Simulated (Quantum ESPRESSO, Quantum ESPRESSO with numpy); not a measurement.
# Strain and the band edges of NaBeBr3 (invented, perovskite type)

Aim: how do the band edges of NaBeBr3 (invented, perovskite type) move and split under small strains? The cell was relaxed beforehand at this level; its volume lies 8.7 % over that of the starting entry.

Method: DFT PBE, scalar-relativistic, plane waves, GBRV ultrasoft pseudopotentials, in Quantum ESPRESSO 7.5.

Most raw output is cut from this account.

## (1) The structure

It takes space group Pm-3m (No. 221, cubic). Conventional cell: a = 4.956 Å, b = 4.956 Å, c = 4.956 Å, α = 90.00°, β = 90.00°, γ = 90.00°. Na has 12 Br at 3.50 Å nearest. Be has 6 Br at 2.48 Å nearest. Br has 2 Be at 2.48 Å and 4 Na at 3.50 Å nearest. Farther neighbours and most contacts between anions are not listed.

Coordinates:

```cif
data_structure
_symmetry_space_group_name_H-M 'P 1'
_symmetry_Int_Tables_number 1
_cell_length_a 4.9557
_cell_length_b 4.9557
_cell_length_c 4.9557
_cell_angle_alpha 90.000
_cell_angle_beta 90.000
_cell_angle_gamma 90.000
_cell_volume 121.71
loop_
_atom_site_label
_atom_site_type_symbol
_atom_site_fract_x
_atom_site_fract_y
_atom_site_fract_z
_atom_site_occupancy
Na1 Na 0.00000 0.00000 0.00000 1
Be2 Be 0.50000 0.50000 0.50000 1
Br3 Br 0.50000 0.50000 0.00000 1
Br4 Br 0.50000 0.00000 0.50000 1
Br5 Br 0.00000 0.50000 0.50000 1
```

## (2) Ground state

The self-consistent density of the unstrained cell, on which its band runs build.

File scf.in:

```
&control
   calculation = 'scf'
   prefix = 'x'
   outdir = './tmp'
   pseudo_dir = './pseudo'
   tprnfor = .true.
   tstress = .true.
/
&system
   ibrav = 0
   nat = 5
   ntyp = 3
   ecutwfc = 45.0
   ecutrho = 270.0
   occupations = 'fixed'
   nbnd = 19
/
&electrons
   conv_thr = 1.0d-12
   mixing_beta = 0.7
   electron_maxstep = 100
/
ATOMIC_SPECIES
 Na     22.9898  Na.upf
 Be      9.0122  Be.upf
 Br     79.9040  Br.upf
CELL_PARAMETERS angstrom
     4.955744342    0.000000000    0.000000000
     0.000000000    4.955744342    0.000000000
     0.000000000    0.000000000    4.955744342
ATOMIC_POSITIONS crystal
 Na     0.000000000   0.000000000   0.000000000
 Be     0.500000000   0.500000000   0.500000000
 Br     0.500000000   0.500000000   0.000000000
 Br     0.500000000   0.000000000   0.500000000
 Br     0.000000000   0.500000000   0.500000000
K_POINTS automatic
 6 6 6 0 0 0
```

On the command line:

```
OMP_NUM_THREADS=1 mpirun -n 4 pw.x -nk 4 -in scf.in > scf.out
```

It took 9.2 s on 4 MPI ranks of Intel Xeon 6975P-C (Granite Rapids), shared host; peak memory 0.16 GiB; 36 s of CPU time.

Numbers from this step:

| Item | Value |
| --- | --- |
| free energy | -3598.0416 eV |
| energy per atom | -719.6083 eV |
| volume per atom | 24.34 Å³ |
| pressure | 0.01 GPa |
| gap on the ground-state mesh | 0.9775 eV |

At this level the gap is 0.98 eV on the k-mesh of the self-consistent run, which can miss the band edges.

## (3) Curvature at the band edges

The curvature is taken from levels at small steps around each extremum, in 13 directions and at two step lengths.

File bands.in:

```
&control
  verbosity = 'high'
   calculation = 'bands'
   prefix = 'x'
   outdir = './tmp'
   pseudo_dir = './pseudo'
/
&system
  nbnd = 28
   ibrav = 0
   nat = 5
   ntyp = 3
   ecutwfc = 45.0
   ecutrho = 270.0
   occupations = 'fixed'
/
&electrons
  diago_full_acc = .true.
  diago_thr_init = 1.0d-9
   conv_thr = 1.0d-12
   mixing_beta = 0.7
   electron_maxstep = 100
/
ATOMIC_SPECIES
 Na     22.9898  Na.upf
 Be      9.0122  Be.upf
 Br     79.9040  Br.upf
CELL_PARAMETERS angstrom
     4.955744342    0.000000000    0.000000000
     0.000000000    4.955744342    0.000000000
     0.000000000    0.000000000    4.955744342
ATOMIC_POSITIONS crystal
 Na     0.000000000   0.000000000   0.000000000
 Be     0.500000000   0.500000000   0.500000000
 Br     0.500000000   0.500000000   0.000000000
 Br     0.500000000   0.000000000   0.500000000
 Br     0.000000000   0.500000000   0.500000000
K_POINTS crystal
 106
   0.000000000  0.000000000  0.000000000 1
   0.006309850  0.000000000  0.000000000 1
   0.000000000  0.006309850  0.000000000 1
   0.000000000  0.000000000  0.006309850 1
   0.004461737  0.004461737  0.000000000 1
   0.004461737 -0.004461737  0.000000000 1
   0.004461737  0.000000000  0.004461737 1
   0.004461737  0.000000000 -0.004461737 1
      [... 98 more points cut here ...]
```

On the command line:

```
OMP_NUM_THREADS=1 mpirun -n 4 pw.x -nk 4 -in bands.in > bands.out
```

The job ended after 25 s (4 MPI ranks; peak memory 0.11 GiB).

Numbers from this step:

- gap: 0.9775 eV
- least direct gap at the extrema: 1.732 eV

Principal masses from central differences at 0.008 and 0.03 1/Å; none where several bands meet, where no mass tensor could be fitted or where the gap at the point is too small for a parabola; 0.04 and 0.08 1/Å away from Γ, extrapolated to zero step, since the plane-wave count jumps with k. Band extrema:

```csv
band,point,k1,k2,k3,valleys in the zone,degeneracy,E - E_VBM (eV),direct gap there (eV),m1 (m_e),m2 (m_e),m3 (m_e),DOS mass of one valley (m_e),conductivity mass (m_e),non-parabolicity (1/eV)
conduction,Γ,0,0,0,1,1,0.9775,1.732,0.291,0.291,0.291,0.291,0.291,-
valence,R,0.5,0.5,0.5,1,3,0,3.666,-,-,-,-,-,-
```

The refined gap is 0.978 eV, within a few meV of the value on the ground-state mesh. The valence top is threefold here, which spin–orbit coupling would split.

## (4) Ground state of the strained cell: uniform, +1 %

Uniform scaling of the cell gives the volume potentials and the stiffness against it.

The cell differs from the one that the last finished run ended in (a 4.956 → 5.005 Å, b 4.956 → 5.005 Å, c 4.956 → 5.005 Å).

Changes to scf.in since step 2:

```diff
@@ -18,3 +18,3 @@
 &electrons
-   conv_thr = 1.0d-12
+   conv_thr = 1.0d-10
    mixing_beta = 0.7
@@ -27,5 +27,5 @@
 CELL_PARAMETERS angstrom
-     4.955744342    0.000000000    0.000000000
-     0.000000000    4.955744342    0.000000000
-     0.000000000    0.000000000    4.955744342
+     5.005301785    0.000000000    0.000000000
+     0.000000000    5.005301785    0.000000000
+     0.000000000    0.000000000    5.005301785
 ATOMIC_POSITIONS crystal
@@ -37,2 +37,2 @@
 K_POINTS automatic
- 6 6 6 0 0 0
+ 4 4 4 0 0 0
```

On the command line:

```
OMP_NUM_THREADS=1 mpirun -n 4 pw.x -nk 4 -in scf.in > scf.out
```

Elapsed: 7.5 s, on 4 MPI ranks; peak memory 0.16 GiB.

A gap read on the k-mesh alone can miss the band edges.

## (5) Strained cell: uniform, +1 %

The levels at the band extrema in this cell.

File bands.in:

```
&control
  verbosity = 'high'
   calculation = 'bands'
   prefix = 'x'
   outdir = './tmp'
   pseudo_dir = './pseudo'
/
&system
  nbnd = 26
   ibrav = 0
   nat = 5
   ntyp = 3
   ecutwfc = 45.0
   ecutrho = 270.0
   occupations = 'fixed'
/
&electrons
  diago_full_acc = .true.
  diago_thr_init = 1.0d-9
   conv_thr = 1.0d-10
   mixing_beta = 0.7
   electron_maxstep = 100
/
ATOMIC_SPECIES
 Na     22.9898  Na.upf
 Be      9.0122  Be.upf
 Br     79.9040  Br.upf
CELL_PARAMETERS angstrom
     5.005301785    0.000000000    0.000000000
     0.000000000    5.005301785    0.000000000
     0.000000000    0.000000000    5.005301785
ATOMIC_POSITIONS crystal
 Na     0.000000000   0.000000000   0.000000000
 Be     0.500000000   0.500000000   0.500000000
 Br     0.500000000   0.500000000   0.000000000
 Br     0.500000000   0.000000000   0.500000000
 Br     0.000000000   0.500000000   0.500000000
K_POINTS crystal
 2
   0.000000000  0.000000000  0.000000000 1
   0.500000000  0.500000000  0.500000000 1
```

On the command line:

```
OMP_NUM_THREADS=1 mpirun -n 4 pw.x -nk 4 -in bands.in > bands.out
```

Elapsed: 2.2 s, on 4 MPI ranks; peak memory 0.15 GiB; 7.9 s of CPU time.

From the highest filled level of the list; bands 1 to 17 are filled. Levels at the listed points:

```
 k1   k2   k3  band 15 (eV)  band 16 (eV)  band 17 (eV)  band 18 (eV)  band 19 (eV)  band 20 (eV)
  0    0    0       -0.7218       -0.7218       -0.7218        0.9415         3.267         6.907
0.5  0.5  0.5             0             0             0         3.725         3.886         3.886
```

## (6) Ground state of the strained cell: uniform, -1 %

The opposite sign, so that central differences cancel the even orders.

The cell differs from the one that the last finished run ended in (a 5.005 → 4.906 Å, b 5.005 → 4.906 Å, c 5.005 → 4.906 Å).

Changes to scf.in since step 4:

```diff
@@ -27,5 +27,5 @@
 CELL_PARAMETERS angstrom
-     5.005301785    0.000000000    0.000000000
-     0.000000000    5.005301785    0.000000000
-     0.000000000    0.000000000    5.005301785
+     4.906186899    0.000000000    0.000000000
+     0.000000000    4.906186899    0.000000000
+     0.000000000    0.000000000    4.906186899
 ATOMIC_POSITIONS crystal
```

On the command line:

```
OMP_NUM_THREADS=1 mpirun -n 4 pw.x -nk 4 -in scf.in > scf.out
```

The job ended after 6.6 s (4 MPI ranks; peak memory 0.15 GiB; 26 s of CPU time).

The run ends at a pressure of 1.13 GPa.

## (7) Strained cell: uniform, -1 %

Changes to bands.in since step 5:

```diff
@@ -28,5 +28,5 @@
 CELL_PARAMETERS angstrom
-     5.005301785    0.000000000    0.000000000
-     0.000000000    5.005301785    0.000000000
-     0.000000000    0.000000000    5.005301785
+     4.906186899    0.000000000    0.000000000
+     0.000000000    4.906186899    0.000000000
+     0.000000000    0.000000000    4.906186899
 ATOMIC_POSITIONS crystal
```

On the command line:

```
OMP_NUM_THREADS=1 mpirun -n 4 pw.x -nk 4 -in bands.in > bands.out
```

Elapsed: 2.4 s, on 4 MPI ranks; peak memory 0.15 GiB; 8.5 s of CPU time.

From the highest filled level of the list; bands 1 to 17 are filled. Levels at the listed points:

```csv
k1,k2,k3,band 15 (eV),band 16 (eV),band 17 (eV),band 18 (eV),band 19 (eV),band 20 (eV)
0,0,0,-0.7893,-0.7893,-0.7893,1.002,3.316,6.803
0.5,0.5,0.5,0,0,0,3.6,3.906,3.906
```

## (8) Ground state of the strained cell: along z, +1 %

A stretch along z lowers the symmetry: it can split degenerate edges and shift valleys on the z axis against those on x and y.

The cell differs from the one that the last finished run ended in (a 4.906 → 4.956 Å, b 4.906 → 4.956 Å, c 4.906 → 5.005 Å).

Changes to scf.in since step 6:

```diff
@@ -27,5 +27,5 @@
 CELL_PARAMETERS angstrom
-     4.906186899    0.000000000    0.000000000
-     0.000000000    4.906186899    0.000000000
-     0.000000000    0.000000000    4.906186899
+     4.955744342    0.000000000    0.000000000
+     0.000000000    4.955744342    0.000000000
+     0.000000000    0.000000000    5.005301785
 ATOMIC_POSITIONS crystal
```

On the command line:

```
OMP_NUM_THREADS=1 mpirun -n 4 pw.x -nk 4 -in scf.in > scf.out
```

Wall time 7.9 s (4 MPI ranks); peak memory 0.16 GiB; 31 s of CPU time.

The run ends at a pressure of -0.32 GPa.

## (9) Strained cell: along z, +1 %

Changes to bands.in since step 7:

```diff
@@ -28,5 +28,5 @@
 CELL_PARAMETERS angstrom
-     4.906186899    0.000000000    0.000000000
-     0.000000000    4.906186899    0.000000000
-     0.000000000    0.000000000    4.906186899
+     4.955744342    0.000000000    0.000000000
+     0.000000000    4.955744342    0.000000000
+     0.000000000    0.000000000    5.005301785
 ATOMIC_POSITIONS crystal
```

On the command line:

```
OMP_NUM_THREADS=1 mpirun -n 4 pw.x -nk 4 -in bands.in > bands.out
```

Run time: 2.6 s. Hardware: 4 MPI ranks; peak memory 0.15 GiB; 9.5 s of CPU time.

From the highest filled level of the list; bands 1 to 17 are filled. Levels at the listed points:

| k1 | k2 | k3 | band 15 (eV) | band 16 (eV) | band 17 (eV) | band 18 (eV) | band 19 (eV) | band 20 (eV) |
| --- | --- | --- | --- | --- | --- | --- | --- | --- |
| 0 | 0 | 0 | -0.7747 | -0.7747 | -0.7507 | 0.942 | 3.255 | 6.841 |
| 0.5 | 0.5 | 0.5 | -0.0365 | -0.0365 | 0 | 3.663 | 3.803 | 3.903 |

## (10) Ground state of the strained cell: along z, -1 %

The same strain reversed: the difference of the two runs gives the linear term.

The cell differs from the one that the last finished run ended in (c 5.005 → 4.906 Å).

Changes to scf.in since step 8:

```diff
@@ -29,3 +29,3 @@
      0.000000000    4.955744342    0.000000000
-     0.000000000    0.000000000    5.005301785
+     0.000000000    0.000000000    4.906186899
 ATOMIC_POSITIONS crystal
```

On the command line:

```
OMP_NUM_THREADS=1 mpirun -n 4 pw.x -nk 4 -in scf.in > scf.out
```

The job ended after 8.8 s (4 MPI ranks; peak memory 0.16 GiB).

The run ends at a pressure of 0.37 GPa.

## (11) Strained cell: along z, -1 %

Changes to bands.in since step 9:

```diff
@@ -30,3 +30,3 @@
      0.000000000    4.955744342    0.000000000
-     0.000000000    0.000000000    5.005301785
+     0.000000000    0.000000000    4.906186899
 ATOMIC_POSITIONS crystal
```

On the command line:

```
OMP_NUM_THREADS=1 mpirun -n 4 pw.x -nk 4 -in bands.in > bands.out
```

Wall time 2.6 s (4 MPI ranks); peak memory 0.15 GiB; 9.6 s of CPU time.

From the highest filled level of the list; bands 1 to 17 are filled. Levels at the listed points:

```
 k1   k2   k3  band 15 (eV)  band 16 (eV)  band 17 (eV)  band 18 (eV)  band 19 (eV)  band 20 (eV)
  0    0    0       -0.7947       -0.7681       -0.7681        0.9745         3.284         6.818
0.5  0.5  0.5       -0.0365             0             0         3.633         3.853         3.853
```

## (12) Ground state of the strained cell: shear along [111], +1 %

A shear along [111] gives the trigonal potential and C44.

The cell differs from the one that the last finished run ended in (c 4.906 → 4.956 Å, α 90.0 → 88.8°, β 90.0 → 88.8°, γ 90.0 → 88.8°).

Changes to scf.in since step 10:

```diff
@@ -27,5 +27,5 @@
 CELL_PARAMETERS angstrom
-     4.955744342    0.000000000    0.000000000
-     0.000000000    4.955744342    0.000000000
-     0.000000000    0.000000000    4.906186899
+     4.955744342    0.049557443    0.049557443
+     0.049557443    4.955744342    0.049557443
+     0.049557443    0.049557443    4.955744342
 ATOMIC_POSITIONS crystal
```

On the command line:

```
OMP_NUM_THREADS=1 mpirun -n 4 pw.x -nk 4 -in scf.in > scf.out
```

Wall time 7.5 s (4 MPI ranks); peak memory 0.16 GiB; 29 s of CPU time.

The run ends at a pressure of 0.05 GPa.

## (13) Strained cell: shear along [111], +1 %

Changes to bands.in since step 11:

```diff
@@ -28,5 +28,5 @@
 CELL_PARAMETERS angstrom
-     4.955744342    0.000000000    0.000000000
-     0.000000000    4.955744342    0.000000000
-     0.000000000    0.000000000    4.906186899
+     4.955744342    0.049557443    0.049557443
+     0.049557443    4.955744342    0.049557443
+     0.049557443    0.049557443    4.955744342
 ATOMIC_POSITIONS crystal
```

On the command line:

```
OMP_NUM_THREADS=1 mpirun -n 4 pw.x -nk 4 -in bands.in > bands.out
```

Run time: 2.5 s. Hardware: 4 MPI ranks; peak memory 0.15 GiB.

From the highest filled level of the list; bands 1 to 17 are filled. Levels at the listed points:

```csv
k1,k2,k3,band 15 (eV),band 16 (eV),band 17 (eV),band 18 (eV),band 19 (eV),band 20 (eV)
0,0,0,-0.8798,-0.692,-0.692,0.9564,3.268,6.798
0.5,0.5,0.5,-0.0236,0,0,3.65,3.849,3.849
```

## (14) Ground state of the strained cell: shear along [111], -1 %

The cell differs from the one that the last finished run ended in (α 88.8 → 91.1°, β 88.8 → 91.1°, γ 88.8 → 91.1°).

Changes to scf.in since step 12:

```diff
@@ -27,5 +27,5 @@
 CELL_PARAMETERS angstrom
-     4.955744342    0.049557443    0.049557443
-     0.049557443    4.955744342    0.049557443
-     0.049557443    0.049557443    4.955744342
+     4.955744342   -0.049557443   -0.049557443
+    -0.049557443    4.955744342   -0.049557443
+    -0.049557443   -0.049557443    4.955744342
 ATOMIC_POSITIONS crystal
```

On the command line:

```
OMP_NUM_THREADS=1 mpirun -n 4 pw.x -nk 4 -in scf.in > scf.out
```

Wall time 7.3 s (4 MPI ranks); peak memory 0.16 GiB.

The run ends at a pressure of 0.05 GPa.

## (15) Strained cell: shear along [111], -1 %

Changes to bands.in since step 13:

```diff
@@ -28,5 +28,5 @@
 CELL_PARAMETERS angstrom
-     4.955744342    0.049557443    0.049557443
-     0.049557443    4.955744342    0.049557443
-     0.049557443    0.049557443    4.955744342
+     4.955744342   -0.049557443   -0.049557443
+    -0.049557443    4.955744342   -0.049557443
+    -0.049557443   -0.049557443    4.955744342
 ATOMIC_POSITIONS crystal
```

On the command line:

```
OMP_NUM_THREADS=1 mpirun -n 4 pw.x -nk 4 -in bands.in > bands.out
```

Run time: 2.5 s. Hardware: 4 MPI ranks; peak memory 0.15 GiB; 9.1 s of CPU time.

From the highest filled level of the list; bands 1 to 17 are filled. Levels at the listed points:

```csv
k1,k2,k3,band 15 (eV),band 16 (eV),band 17 (eV),band 18 (eV),band 19 (eV),band 20 (eV)
0,0,0,-0.7845,-0.7845,-0.662,0.9571,3.268,6.796
0.5,0.5,0.5,-0.0107,-0.0107,0,3.648,3.824,3.907
```

## (16) Deformation potentials

Levels of different cells share no zero. Differences between bands need none; single edges are taken against the potential at the nuclei and a deep semicore band.

This step: DFT PBE, scalar-relativistic, plane waves, GBRV ultrasoft pseudopotentials (Quantum ESPRESSO with numpy post-processing).

Numbers from this step:

```yaml
bulk_modulus: 34.8 GPa
conduction_volume_potential: 1.291 eV, from the deepest semicore band
valence_volume_potential: 2.297 eV, from the deepest semicore band
c11: 42.9 GPa
c12: 30.6 GPa
c44: 25.1 GPa
effective_acoustic_potentials: 1.29 eV, electrons, as the scattering model takes them: the volume part, with a shear part where a uniaxial potential or b and d were obtained; below cubic symmetry the r.m.s. over the strain directions that were run, each counted once
volume_deformation_potential_of_the_gap: -1.006 eV, dE_gap/dlnV
pressure_coefficient_of_the_gap: 29 meV/GPa
```

Central differences at +-0.01; hydro per unit volume strain; trig: xy = yz = xz; mean over a degenerate set; potential at the nuclei: smooth potential under a Gaussian of 0.2 Å, mean over atoms; neither reference gives absolute potentials. Deformation, by row:

```
strain        band  point  kx (Å⁻¹)  ky (Å⁻¹)  kz (Å⁻¹)  dE/d(strain), from the electrostatic potential at the nuclei (eV)  the same from the deepest semicore band (eV)  lowest branch less the mean (eV)  highest branch less the mean (eV)
 hydro  conduction      Γ         0         0         0                                                             -1.645                                         1.291                                 -                                  -
 hydro     valence      R    -0.634    -0.634    -0.634                                                             -0.639                                         2.297                                 0                                  0
    zz  conduction      Γ         0         0         0                                                             -1.652                                         1.285                                 -                                  -
    zz     valence      R    -0.634    -0.634    -0.634                                                             -0.636                                         2.301                            -1.217                              2.434
  trig  conduction      Γ         0         0         0                                                                  0                                         0.002                                 -                                  -
  trig     valence      R    -0.634    -0.634    -0.634                                                             -0.003                                        -0.001                            -1.145                              0.573
```

One per cent more volume, by uniform scaling, moves the gap of 0.98 eV by -10 meV.

## (17) Outcome

```
bulk modulus                            : 34.8 GPa
conduction volume potential             : 1.291 eV, from the deepest semicore band
valence volume potential                : 2.297 eV, from the deepest semicore band
C11                                     : 42.9 GPa
C12                                     : 30.6 GPa
C44                                     : 25.1 GPa
effective acoustic potentials           : 1.29 eV, electrons, as the scattering model takes them: the volume part, with a shear part where a uniaxial potential or b and d were obtained; below cubic symmetry the r.m.s. over the strain directions that were run, each counted once
volume deformation potential of the gap : -1.006 eV, dE_gap/dlnV
pressure coefficient of the gap         : 29 meV/GPa
```

What this shows: The gap changes by -1.01 eV per unit of uniform volume strain, and by 29 meV per GPa of hydrostatic pressure. Uniform shrinking of the cell opens the gap. Differences between bands need no reference. Shifts of a single edge depend on the reference, and neither one used here is absolute. Spin–orbit coupling is left out, which can shift and split bands of the heavier elements. The structure was built on a prototype and is not known to exist; its stability against other structures was not tested. A zone-centre mode is imaginary: this structure is unstable and would distort.

[Launcher and loader lines and one remark on files are left out of these logs.]

[Logs are printed without paths, hosts, clocks, repeated set-up lines and the standing remarks that a program may print on its own settings, such as how far it seeks lower states.]

[Hosts, paths, dates, database ids (printed as entryN), source tags and the programs' standing remarks are cut or masked in the printed files.]
